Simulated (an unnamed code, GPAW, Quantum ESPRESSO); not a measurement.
## SrVO3: valence-band photoemission

Aim: the valence spectrum of SrVO3 from He I to hard X-rays, and which orbitals make each feature.

Calculated with the unnamed code, Quantum ESPRESSO 7.5 and GPAW 26.7.0; DFT, LDA, plane-wave PAW, default files, scalar-relativistic, in the first sound run; inputs show where later runs differ.

### Step 1. The structure

Symmetry: Pm-3m, No. 221, cubic system. The conventional cell has a = 3.841 Å, b = 3.841 Å, c = 3.841 Å, α = 90.00°, β = 90.00°, γ = 90.00°. Sr has 12 O at 2.72 Å nearest. Nearest to V lie 6 O at 1.92 Å. Nearest to O lie 2 V at 1.92 Å and 4 Sr at 2.72 Å. Farther neighbours and most contacts between anions are not listed.

### Step 2. The base run

The base run gives the projected DOS, from which the spectra are built. The DOS is taken on a denser mesh than the density.

The input, input.yaml:

```yaml
crystal:
  lattice:
    - [3.8409, 0.0, 0.0]
    - [0.0, 3.8409, 0.0]
    - [0.0, 0.0, 3.8409]
  atoms:
    - { symbol: Sr, position: [0.5, 0.5, 0.5] }
    - { symbol: V, position: [0.0, 0.0, 0.0], spin: 2.0 }
    - { symbol: O, position: [0.0, 0.0, 0.5] }
    - { symbol: O, position: [0.0, 0.5, 0.0] }
    - { symbol: O, position: [0.5, 0.0, 0.0] }
magnetization:
  spin_polarized: true
kpoints:
  mp_grid: { grid: [6, 6, 6] }
  band_path:
    path:
      - [[0.0, 0.0, 0.0], [0.0, 0.5, 0.0], [0.5, 0.5, 0.0], [0.0, 0.0, 0.0], [0.5, 0.5, 0.5], [0.0, 0.5, 0.0]]
      - [[0.5, 0.5, 0.5], [0.5, 0.5, 0.0]]
    npoints: 15
scf:
  occupations: { method: fermi_dirac, width: 0.02 }
  n_extra_bands: 14
hamiltonian:
  xc: lda
  pseudopotentials: { kind: paw }
output:
  forces: true
  stress: true
  dos:
    projected: true
    de: 0.05
    e_range: [-28, 12]
    nscf_kmesh: { grid: [12, 12, 12] }
  fatbands: true
  write_density: true
  write_potential: true
  elf: true
  volumetric_format: npy
```

Started as:

```bash
$ dft run input.yaml --threads 2 --pin off --max-ram 6144MiB --backend cpu --events-out ev --progress --plain --runs-dir out
```

Numbers of over 12 decimals in the logs are rounded to 6 here.

Log:

```text
scf.n_extra_bands = 14 over 21 filled bands (N_el = 41.0): the run solves 35 bands
Engine: dft, aarch64-unknown-linux-gnu
Pseudopotentials: kind: paw
Pseudopotential: Sr, paw, valence charge 10, recommended cutoff 420 eV (normal), Sr.paw
Pseudopotential: V, paw, valence charge 13, recommended cutoff 420 eV (normal), V.paw
Pseudopotential: O, paw, valence charge 6, recommended cutoff 420 eV (normal), O.paw
Functional definition: SPW92
  exchange = slater_x
  correlation = pw_c
Crystal: 5 atoms, lattice volume = 56.663 Å³
Basis set: ecut = 420 eV, 1141 PW (Γ)
Bands: 35, of which v1, the nominal top of the filled ones, is band 21 counted from 1 (20 counted from 0)
Symmetry: 48 space group operations
Space group: Pm-3m (ITA 221), of the structure as read, at distance tolerance 3.8e-5 Å
Magnetic group: BNS 221.92 (UNI 1594), of the structure as read, at distance tolerance 3.8e-5 Å
k-points: 20 of 216
Non-local potential: Sr, projectors of the file, l = 0: 3, l = 1: 2, l = 2: 2
Non-local potential: V, projectors of the file, l = 0: 3, l = 1: 2, l = 2: 3, l = 3: 1
Non-local potential: O, projectors of the file, l = 0: 2, l = 1: 2, l = 2: 1
PAW form: soft (Blöchl's): semilocal exchange-correlation on the pseudo side does not see the compensation charge
PAW frozen core: Sr, regenerated for the run's functional, and the local potential with it (the file was generated under x = pbe(κ = 0.804, μ = 0.219515), c = pbe(β = 0.066725))
PAW frozen core: V, regenerated for the run's functional, and the local potential with it (the file was generated under x = pbe(κ = 0.804, μ = 0.219515), c = pbe(β = 0.066725))
PAW frozen core: O, regenerated for the run's functional, and the local potential with it (the file was generated under x = pbe(κ = 0.804, μ = 0.219515), c = pbe(β = 0.066725))
PAW one-centre angular grid: Sr, 110 points (default); XC on 64 Gauss nodes
PAW one-centre angular grid: V, 590 points (default); XC on 64 Gauss nodes
PAW one-centre angular grid: O, 110 points (default); XC on 64 Gauss nodes
Initial density: superposition of atomic densities (chi_scale 0.1, normalization cell, long waves kept (reshape's long-wave potential 0.00 eV rms))
Starting moments: Σ|m| = 2 μB on 1 of 5 sites
Initial wavefunctions: pseudopotential atomic-orbital guess
Functional: x = slater, c = lda
SCF iter   1: F=—  HF=-7979.115133 eV  |F-HF|=—  |Δ(HF+E_count)|=         —  Δρ=7.98e-2 (↑7.98e-2 ↓5.35e-2)  dr2=1.77e0  dr2_m=1.98e0  M=0.254 μB ∫|m|=0.308 μB  β_m=0.30  ethr=3.10e-3  ⟨swp⟩=6.3  Hψ=6711  notcnv=0  defer=71
Mixer restart at iter 1: flushing history
preconditioner: auto → Kerker (q_TF=auto, 2.585 Å⁻¹)  [metal: Δε(μ)=0.014 eV  Ē_g=16.636 eV  σ=0.020 eV  W_gap=0.18  n_scr=18 (ndim 8)  ℏωp=27.5 eV  f_vac=0.000  D(μ)=3.25/eV (n_scr^D=26)]
spin=Collinear: Kerker preconditioning applied to the charge; magnetization (m = ρ↑ − ρ↓) channel mixes plain (no charge-response kernel on spin).
SCF iter   2: F=—  HF=-7978.016574 eV  |F-HF|=—  |Δ(HF+E_count)|=    1.10e0  Δρ=4.43e-2 (↑4.43e-2 ↓3.39e-2)  dr2=9.19e-1  dr2_m=6.09e-1  M=0.494 μB ∫|m|=0.532 μB  β_m=0.50  ethr=3.10e-3  ⟨swp⟩=2.0  Hψ=1990  notcnv=0  defer=277
preconditioner: auto → Resta (q_TF=auto, 2.585 Å⁻¹)  ε∞=3.7  [insulator: Δε(μ)=0.071 eV  Ē_g=16.563 eV  σ=0.020 eV  W_gap=0.55  n_scr=18 (ndim 8)  ℏωp=27.5 eV  f_vac=0.000  D(μ)=2.23/eV (n_scr^D=18)  ε∞_Penn≈3.7]
spin=Collinear: Resta preconditioning applied to the charge; magnetization (m = ρ↑ − ρ↓) channel mixes plain (no charge-response kernel on spin).
SCF iter   3: F=—  HF=-7977.519986 eV  |F-HF|=—  |Δ(HF+E_count)|=   4.97e-1  Δρ=1.40e-2 (↑1.04e-2 ↓1.40e-2)  dr2=8.81e-2  dr2_m=6.03e-2  M=0.493 μB ∫|m|=0.523 μB  β_m=0.60  ethr=2.24e-3  ⟨swp⟩=2.5  Hψ=2249  notcnv=0  defer=305
SCF iter   4: F=—  HF=-7977.590891 eV  |F-HF|=—  |Δ(HF+E_count)|=         —  Δρ=1.60e-2 (↑1.39e-2 ↓1.60e-2)  dr2=1.64e-2  dr2_m=1.13e-1  M=0.164 μB ∫|m|=0.195 μB  β_m=0.60  ethr=2.15e-4  ⟨swp⟩=2.5  Hψ=2436  notcnv=0  defer=310
Mixer restart at iter 4: flushing history
SCF iter   5: F=—  HF=-7977.577996 eV  |F-HF|=—  |Δ(HF+E_count)|=   1.29e-2  Δρ=7.47e-3 (↑6.85e-3 ↓7.47e-3)  dr2=4.39e-3  dr2_m=2.55e-2  M=0.146 μB ∫|m|=0.165 μB  β_m=0.80  ethr=3.99e-5  ⟨swp⟩=2.0  Hψ=1794  notcnv=0  defer=319
SCF iter   6: F=—  HF=-7977.575118 eV  |F-HF|=—  |Δ(HF+E_count)|=   2.88e-3  Δρ=3.41e-3 (↑2.92e-3 ↓3.41e-3)  dr2=1.10e-3  dr2_m=4.88e-3  M=0.051 μB ∫|m|=0.060 μB  β_m=0.70  ethr=1.07e-5  ⟨swp⟩=2.5  Hψ=2306  notcnv=0  defer=319
SCF iter   7: F=—  HF=-7977.574213 eV  |F-HF|=—  |Δ(HF+E_count)|=   9.05e-4  Δρ=1.87e-3 (↑1.87e-3 ↓1.39e-3)  dr2=2.03e-4  dr2_m=1.37e-3  M=0.024 μB ∫|m|=0.029 μB  β_m=0.85  ethr=2.69e-6  ⟨swp⟩=2.1  Hψ=2056  notcnv=0  defer=319
SCF iter   8: F=-7977.573963 eV  HF=-7977.574156 eV  |F-HF|=1.94e-4  |Δ(HF+E_count)|=   5.70e-5  Δρ=3.82e-4 (↑3.41e-4 ↓3.82e-4)  dr2=3.66e-4  dr2_m=7.89e-7  M=-0.002 μB ∫|m|=0.002 μB  β_m=0.92  ethr=4.96e-7  ⟨swp⟩=2.0  Hψ=2263  notcnv=0  defer=319
SCF iter   9: F=-7977.574101 eV  HF=-7977.574162 eV  |F-HF|=6.09e-5  |Δ(HF+E_count)|=   5.71e-6  Δρ=7.70e-4 (↑7.30e-4 ↓7.70e-4)  dr2=3.73e-6  dr2_m=2.91e-4  M=0.010 μB ∫|m|=0.011 μB  β_m=0.96  ethr=4.96e-7  ⟨swp⟩=2.2  Hψ=2026  notcnv=0  defer=319
SCF iter  10: F=-7977.574109 eV  HF=-7977.574112 eV  |F-HF|=3.07e-6  |Δ(HF+E_count)|=   5.01e-5  Δρ=1.20e-4 (↑9.50e-5 ↓1.20e-4)  dr2=2.46e-6  dr2_m=5.43e-6  M=0.001 μB ∫|m|=0.002 μB  β_m=0.98  ethr=9.10e-9  ⟨swp⟩=2.1  Hψ=2236  notcnv=0  defer=319
SCF iter  11: F=-7977.574111 eV  HF=-7977.574111 eV  |F-HF|=1.52e-7  |Δ(HF+E_count)|=   1.30e-6  Δρ=3.02e-5 (↑3.02e-5 ↓1.54e-5)  dr2=2.23e-7  dr2_m=2.57e-7  M=0.000 μB ∫|m|=0.000 μB  β_m=0.99  ethr=6.00e-9  ⟨swp⟩=2.2  Hψ=1852  notcnv=0  defer=319
SCF iter  12: F=-7977.574111 eV  HF=-7977.574111 eV  |F-HF|=4.21e-9  |Δ(HF+E_count)|=   3.42e-8  Δρ=2.27e-6 (↑1.60e-6 ↓2.27e-6)  dr2=5.49e-9  dr2_m=1.64e-10  M=-0.000 μB ∫|m|=0.000 μB  β_m=0.95  ethr=5.44e-10  ⟨swp⟩=1.7  Hψ=1772  notcnv=0  defer=319
SCF iter  13: F=-7977.574111 eV  HF=-7977.574111 eV  |F-HF|=1.14e-8  |Δ(HF+E_count)|=  3.64e-10  Δρ=2.31e-6 (↑1.95e-6 ↓2.31e-6)  dr2=1.21e-8  dr2_m=2.09e-11  M=-0.000 μB ∫|m|=0.000 μB  ethr=1.34e-11  ⟨swp⟩=12.6  Hψ=10208  notcnv=0
SCF 1 converged in 13 iterations: F = -7977.574111 eV  dr2 = 1.21e-8
  greatest PAW one-centre occupation: 1.000 electrons in one spin orbital (limit 2), on the V atom at site 1 (counted from 0), in its partial waves of l = 0
at 1 of the mixer's solves, the last at iteration 7, it left a direction of its history that read negative out of its fit and stepped the other way along it
WARN: the starting moments were not kept: the SCF closed with an absolute magnetisation of 1.9e-5 μB, where they sum to 2 μB in size (1 site). That is at most 0.1 of that sum. Measured as dr2_m measures the in/out step, that magnetisation stands 2.1e-10 eV from none, at or under the dr2_threshold of 1.0e-7 eV: it is no larger than a step whose dr2_m would equal this threshold. The system may hold no moment; this SCF  [...]
NSCF: frozen V_eff on 92 k-points
NSCF: frozen V_eff on 84 k-points
SCF converged after 13 iterations
Magnetization: -0.0000 μB (20.5000 up, 20.5000 down)
Absolute magnetization: 0.0000 μB (∫|ρ↑−ρ↓|, with the PAW one-centre terms)
Spin contamination: 0.0000 ħ² per cell (⟨S²⟩ above its minimum at these occupations)
Per-site moments (μB) at R_I (Å): [(-1.5296136330798556e-7, 1.120320), (-1.1879471635895858e-5, 0.792185625), (6.84857396975599e-7, 0.792185625), (6.848573967086042e-7, 0.792185625), (6.848573968731904e-7, 0.792185625)]
Free energy (F): -7977.574111 eV
Harris-Foulkes:  -7977.574111 eV  (|F-HF|=1.14e-8)
Internal energy: -7977.571296 eV  (E = F + TS)
E sigma→0 (E₀):  -7977.572703 eV
Entropy (-TS):   -0.002815 eV (-0.563 meV/atom)
Fermi energy:    12.059648 eV
--- Per-component energies (eV) ---
  E_band       = -230.696780
  E_kinetic    = 1105.480673
  E_local      = -2644.727199  (includes V_loc(G=0)·N_el)
  E_nonlocal   = 309.393049
  E_hartree    = 977.431813
  E_xc         = -520.804982
  E_vxc        = -609.522870  (∫ρ·V_xc dr)
  E_paw        = -4096.226418  (= ΣΔE_a)
  E_vpaw       = -346.195624  (= ΣTr[D̂ρ^β])
  E_aug_tail   = 0.007762  (compensation charges beyond the density's cutoff)
  E_ewald      = -3109.057044
  E_core_change = 0.931050  (= ΣΔE_core)
  E_smearing   = -0.002815  (= −TS)
  E_closure    = -0.000000  (closes the sum)
  Σ components = -7977.574111   (vs F -7977.574111, Δ=0.00e0)
--- Forces (eV/Å), atoms counted from 1 ---
  atom   1  Sr     0.00000000    -0.00000000     0.00000000
  atom   2  V     -0.00000000     0.00000000    -0.00000000
  atom   3  O      0.00000000    -0.00000000    -0.00000000
  atom   4  O      0.00000000    -0.00000000     0.00000000
  atom   5  O      0.00000000    -0.00000000    -0.00000000
  max |Σ_I F_I| component: 1.29e-29 eV/Å
--- Stress (GPa, compression-positive) ---
      -10.375485      -0.000000      -0.000000
       -0.000000     -10.375485       0.000000
        0.000000       0.000000     -10.375485
  P = ⅓ Tr σ = -10.3755 GPa (-103.755 kbar)
--- Band table (eV; the first three rows and the last of 40) ---
  k-point 0 ↑: bands = [... 17 lower, 9.7171, 9.7171, 9.7171, 11.1255, 11.1255, 11.1255, 13.4171, 13.4171, ... 10 higher]
  k-point 1 ↑: bands = [... 17 lower, 8.9287, 9.5253, 9.5253, 11.1563, 11.7744, 11.7744, 13.4245, 14.2177, ... 10 higher]
  k-point 2 ↑: bands = [... 17 lower, 8.1656, 9.3352, 9.3352, 11.2192, 12.7011, 12.7011, 13.4338, 15.2985, ... 10 higher]
  k-point 19 ↓: bands = [... 17 lower, 10.0989, 10.0989, 10.0989, 13.6708, 13.6708, 13.6708, 17.3033, 17.3033, ... 10 higher]
```

Wall time 30 s (2 threads of Arm Neoverse N1, shared host); peak memory 0.41 GiB.

This step gave:

- free energy: -7977.5741 eV
- energy at zero smearing: -7977.5727 eV
- smearing term TS: 0.002815 eV
- Fermi energy: 12.06 eV
- symmetry operations: 48
- pressure: -10.38 GPa
- zero of energy: Fermi level
- share of occupied states in no projected shell: 0.0102 of the occupied states in the window
- DOS at the Fermi level: 1.611 states/eV/cell

Electronic bands along the path, in eV, zero at the Fermi level; # counts the bands kept:

```tsv
point	up #10	up #11	up #12	up #13	down #10	down #11	down #12	down #13
Γ	-1.02	-1.02	-1.02	1.27	-1.02	-1.02	-1.02	1.27
0.47 of the way	-0.97	0.03	0.03	1.28	-0.97	0.03	0.03	1.28
X	-0.90	0.95	0.95	1.29	-0.90	0.95	0.95	1.29
0.47 of the way	0.05	0.94	0.99	2.02	0.05	0.94	0.99	2.02
M	0.93	0.93	1.28	2.31	0.93	0.93	1.28	2.31
0.47 of the way	0.15	0.29	0.52	1.99	0.15	0.29	0.52	1.99
Γ	-1.02	-1.02	-1.02	1.27	-1.02	-1.02	-1.02	1.27
0.47 of the way	0.34	0.44	0.44	3.33	0.34	0.44	0.44	3.33
R	1.52	1.52	1.52	5.16	1.52	1.52	1.52	5.16
0.47 of the way	0.72	1.11	1.14	3.70	0.72	1.11	1.14	3.70
X	-0.90	0.95	0.95	1.29	-0.90	0.95	0.95	1.29
jump to R	1.52	1.52	1.52	5.16	1.52	1.52	1.52	5.16
0.53 of the way	1.15	1.15	1.39	3.81	1.15	1.15	1.39	3.81
M	0.93	0.93	1.28	2.31	0.93	0.93	1.28	2.31
```

Of the projections kept (Sr s, V s, V d, O s, O p, not projected), the largest for each band there; the rest of the weight can lie on other orbitals:

```tsv
point	up #10	up #11	up #12	up #13	down #10	down #11	down #12	down #13
Γ	V d 0.98	V d 0.98	V d 0.98	V d 0.82	V d 0.98	V d 0.98	V d 0.98	V d 0.82
X	V d 1.00	V d 0.71	V d 0.71	V d 0.85	V d 1.00	V d 0.71	V d 0.71	V d 0.85
M	V d 0.73	V d 0.73	V d 0.73	V d 0.75	V d 0.73	V d 0.73	V d 0.73	V d 0.75
Γ	V d 0.98	V d 0.98	V d 0.98	V d 0.82	V d 0.98	V d 0.98	V d 0.98	V d 0.82
R	V d 0.71	V d 0.71	V d 0.71	not projected 0.99	V d 0.71	V d 0.71	V d 0.71	not projected 0.99
X	V d 1.00	V d 0.71	V d 0.71	V d 0.85	V d 1.00	V d 0.71	V d 0.71	V d 0.85
```

The DOS has structure finer than the step of the table below, so its rows give means over 1 eV, whole bins alone (the curve runs from -21.2 to 11.9 eV). Peaks (eV: height): total -18.3: 12.6, -16.3: 15.5, -5.3: 11.6, 0.9: 8.72; O 2p -6.8: 3.43, -5.3: 9.72, -4.0: 2.80, -3.2: 5.87; V 3d -18.3: 0.967, -5.3: 1.23, 0.9: 6.38; V 4p* 6.1: 1.91, 6.4: 1.81, 7.1: 2.86, 11.5: 0.490; Sr 4d* 6.1: 1.91, 6.4: 1.81, 7.1: 2.86, 11.5: 0.490.

* holds the states left over by the projection beside any projected weight of its own, shared among the starred shells. DOS against E, zero at the Fermi level; means over each step; 7 of 10 lines; values in states/eV/cell:

```tsv
E (eV)	total	O 2p	V 3d	V 4p*	Sr 4d*	Sr 5s	Sr 5p
-20	0.375	0.00201	0.00808	7.0e-4	0	0.0280	0
-19	1.80	0.0168	0.0341	0.0115	0	0.0741	0
-18	3.82	0.0262	0.226	0.0323	0	0.0565	0
-17	0.259	0.0100	0.00290	4.3e-5	0	5.5e-5	0
-16	5.74	0.0863	0.0272	0.00282	0	0.00161	0
-15	0	0	0	0	0	0	0
-14	0	0	0	0	0	0	0
-13	0	0	0	0	0	0	0
-12	0	0	0	0	0	0	0
-11	0	0	0	0	0	0	0
-10	0	0	0	0	0	0	0
-9	0	0	0	0	0	0	0
-8	0	0	0	0	0	0	0
-7	1.83	1.33	0.352	0.00894	0.00412	0.0292	0.00360
-6	4.24	3.05	0.942	0.0477	0.0237	0.0652	0.0537
-5	4.15	3.29	0.647	0.0769	0.0465	0.0175	0.0476
-4	2.48	2.14	0.191	0.0361	0.0270	0.0339	0.0162
-3	4.51	4.17	0.179	0.0519	0.0445	0.0140	0.0213
-2	0.793	0.778	0.00239	0.00555	0.00547	3.3e-4	4.8e-4
-1	0.356	0.0285	0.323	0.00239	0.00237	1.6e-4	1.7e-5
0	1.77	0.320	1.41	0.0159	0.0158	0.00585	4.2e-4
1	3.98	0.874	2.93	0.0521	0.0518	0.0458	0.00104
2	1.12	0.129	0.842	0.0175	0.0160	6.4e-4	2.3e-4
3	0.881	0.191	0.587	0.0159	0.0140	0.00102	3.4e-4
4	1.32	0.316	0.645	0.149	0.148	0.00316	7.4e-4
5	1.88	0.353	0.504	0.438	0.437	0.0856	8.4e-4
6	3.67	0.167	0.0448	1.38	1.38	0.393	0.00615
7	3.90	0.128	0.0149	1.74	1.74	0.111	0.00459
8	1.81	0.0739	0.00341	0.786	0.785	0.126	0.00200
9	0.952	0.0635	0.00177	0.187	0.187	0.451	0.00247
10	0.523	0.0313	6.6e-4	0.115	0.114	0.235	6.0e-4
11	0.842	0.0231	0.00210	0.326	0.326	0.0660	7.4e-4
```

Simulated valence spectra by photon energy, shown to 13 eV, since a deeper line would dwarf them at some energies; the 100 % can be that line's tail at the edge; this run's widths, added to any smearing of the DOS itself: Gaussian 0.2 eV, Lorentzian 0.1 eV plus 0.08 an eV of depth. Table of intensity by binding energy, zero at the Fermi level; values in % of the maximum within 13 eV:

```tsv
binding energy (eV)	21.2 eV	150 eV	1486.7 eV	2984.3 eV	5414.7 eV
-1.0	1.16	1.47	3.85	5.14	4.71
-0.5	1.79	2.51	4.91	5.96	5.23
0.0	14.1	27.2	26.3	18.8	11.0
0.5	18.4	36.9	34.6	23.7	13.1
1.0	6.76	11.2	12.9	11.4	8.16
1.5	5.79	5.83	8.72	9.49	7.77
2.0	19.0	16.3	18.2	16.4	11.5
2.5	54.8	46.0	45.4	36.1	22.3
3.0	95.3	82.4	81.8	64.4	39.4
3.5	80.6	71.1	73.7	60.6	39.5
4.0	55.3	51.2	56.4	49.3	34.7
4.5	49.4	49.3	52.8	44.6	30.3
5.0	72.3	73.6	74.9	60.0	38.6
5.5	95.8	97.9	98.5	78.3	50.2
6.0	73.2	79.5	83.4	70.3	49.3
6.5	60.2	66.9	73.0	65.5	49.7
7.0	34.8	37.6	46.8	47.6	39.7
7.5	12.1	13.3	22.6	27.0	24.1
8.0	5.79	6.64	16.8	22.7	21.2
8.5	3.52	4.30	15.7	22.9	21.9
9.0	2.42	3.20	16.2	24.6	23.8
9.5	1.78	2.61	17.5	27.3	26.7
10.0	1.37	2.29	19.5	31.1	30.5
10.5	1.10	2.13	22.2	35.9	35.5
11.0	0.898	2.09	25.9	42.4	42.0
11.5	-	2.14	30.9	50.9	50.6
12.0	-	2.30	37.7	62.5	62.3
12.5	-	2.58	47.3	78.9	78.7
```

Maxima picked by a test of local sharpness, so broad peaks and shoulders can be missing; peaks within 0.45 eV of a curve's cut are left out. Valence peaks, by row:

```tsv
photon energy (eV)	binding energy (eV)	height (% of the maximum within 13 eV)	main shell	its share (%)
21.2	5.4	98.83	O 2p	86.08
21.2	3.15	100	O 2p	95.11
21.2	0.2	22.26	V 3d	73.43
150	18.35	52.2	O 2s	84.81
150	16.2	32.88	Sr 4p	58.44
150	5.4	100	O 2p	68.23
150	3.15	87.02	O 2p	87.66
150	0.25	44.21	V 3d	89.19
1487	18.3	533.4	O 2s	67.75
1487	16.15	1046	Sr 4p	90.73
1487	5.4	100	O 2p	56.32
1487	3.15	87.13	O 2p	72.27
1487	0.25	40.84	V 3d	80.47
2984	18.25	773.9	O 2s	60.44
2984	16.15	1805	Sr 4p	93.01
2984	5.45	78.88	O 2p	47
2984	3.2	69.18	O 2p	60.15
2984	0.25	27.41	V 3d	67.51
5415	18.25	720.7	O 2s	56.35
5415	16.15	1828	Sr 4p	93.99
5415	6.35	49.96	O 2p	22.02
5415	5.5	50.22	O 2p	34.33
5415	3.2	43.01	O 2p	46
5415	0.25	14.68	V 3d	50.02
```

The intensity has structure finer than the step of the table below, so its rows give means over 1 eV, whole bins alone (the curve runs from -21.2 to 1.43 eV). Peaks (eV: height): V L-alpha -5.8: 100.0, -0.4: 90.7; O K -5.5: 90.6, -3.2: 100.0.

Shapes are the site's partial DOS without matrix elements, which overweights lines from ligand s bands. Intensity against emission energy less the core level's binding energy, zero at the Fermi level; means over each step; values in % of the unpolarised maximum:

```tsv
emission energy less the core level's binding energy (eV)	V L-alpha	O K
-20	4.05	0.366
-19	9.01	0.599
-18	10.8	0.735
-17	5.81	1.01
-16	3.44	1.23
-15	1.93	0.758
-14	1.29	0.592
-13	1.16	0.646
-12	1.27	0.811
-11	1.61	1.12
-10	2.35	1.70
-9	4.22	3.06
-8	11.8	8.66
-7	51.0	37.1
-6	95.6	76.4
-5	76.4	77.7
-4	38.2	71.1
-3	24.0	90.7
-2	10.3	33.4
-1	47.9	6.34
0	63.2	4.34
```

Shapes are the site's partial DOS without matrix elements, which overweights lines from ligand s bands. Emission peaks, by row:

```tsv
line	energy (eV)	height (%)
V L-alpha	-18.3	12.04
V L-alpha	-5.8	100
V L-alpha	-0.4	90.73
O K	-5.45	90.69
O K	-3.15	100
```

The broadened DOS, unweighted empty DOS by E, zero at the Fermi level; read off at these points:

```tsv
E (eV)	broadened DOS, unweighted empty DOS (states/eV/cell)
-0.750	6.2e-4
-0.500	0.0220
-0.250	0.241
0.000	1.01
0.250	2.06
0.500	3.20
0.750	4.63
0.875	5.04
1.000	4.79
1.250	3.10
1.500	1.61
1.750	1.08
2.000	1.12
2.250	1.23
2.500	1.12
2.750	0.933
3.000	0.856
3.250	0.890
3.500	1.05
3.750	1.23
4.000	1.32
4.250	1.41
4.500	1.52
4.750	1.68
5.000	1.89
5.250	2.11
5.500	2.43
5.750	3.14
6.000	3.96
6.175	4.13
6.250	4.09
6.500	3.81
6.750	3.62
7.000	4.05
7.175	4.25
7.250	4.17
7.500	3.56
7.750	2.63
8.000	1.67
8.250	1.04
8.500	0.761
8.750	0.761
9.000	0.906
9.250	1.12
9.375	1.17
9.500	1.11
9.750	0.721
10.000	0.382
10.250	0.369
10.500	0.500
10.750	0.650
11.000	0.829
11.250	1.02
```

Electrostatic potential energy in the ac plane at fractional y = 0.000, with atoms of V and O within 0.2 Å of it. With pseudopotentials it is smooth inside the atoms' cores, unlike the true potential.

Ten even steps from '_' (-37 eV) to '@' (15 eV), each cell a mean:
```
==----**##==..__..++##++----
----==##%%##==--++%%%%**----
==++##%%@@@@@@%%@@@@@@%%**++
##%%@@@@@@@@@@@@@@@@@@@@%%##
==**%%@@@@@@@@@@@@@@@@@@%%++
__::**@@@@@@@@@@@@@@@@@@++..
____++@@@@@@@@@@@@@@@@%%--__
__..**@@@@@@@@@@@@@@@@@@==..
--==%%@@@@@@@@@@@@@@@@@@##==
##%%@@@@@@@@@@@@@@@@@@@@%%##
++**%%@@@@@@@@@@@@@@@@%%##**
----++%%@@%%**++**%%@@##==--
------**%%==..__::**%%++----
==----++##--______==##==--==
```
Columns run along a (3.8 Å; values clipped at the 3rd and 97th percentile), rows up along c (3.8 Å). Atoms in or near the plane, at fractional coordinates: V at (0.00, 0.00), O at (0.00, 0.50), O at (0.50, 0.00).

(Continued in part 2 of 4.)

[Logs are printed without paths, hosts, clocks, repeated set-up lines and the standing remarks that a program may print on its own settings, such as how far it seeks lower states.]

[Hosts, paths, dates, database ids (printed as entryN), source tags and the programs' standing remarks are cut or masked in the printed files.]

[Maps of the electrostatic potential energy from the unnamed code leave out the sawtooth potential of an applied field or a dipole correction, so their vacuum need not be flat; work functions include it.]

[Peak lists hold at most the 14 tallest peaks of each spectrum; further lines can be left out.]
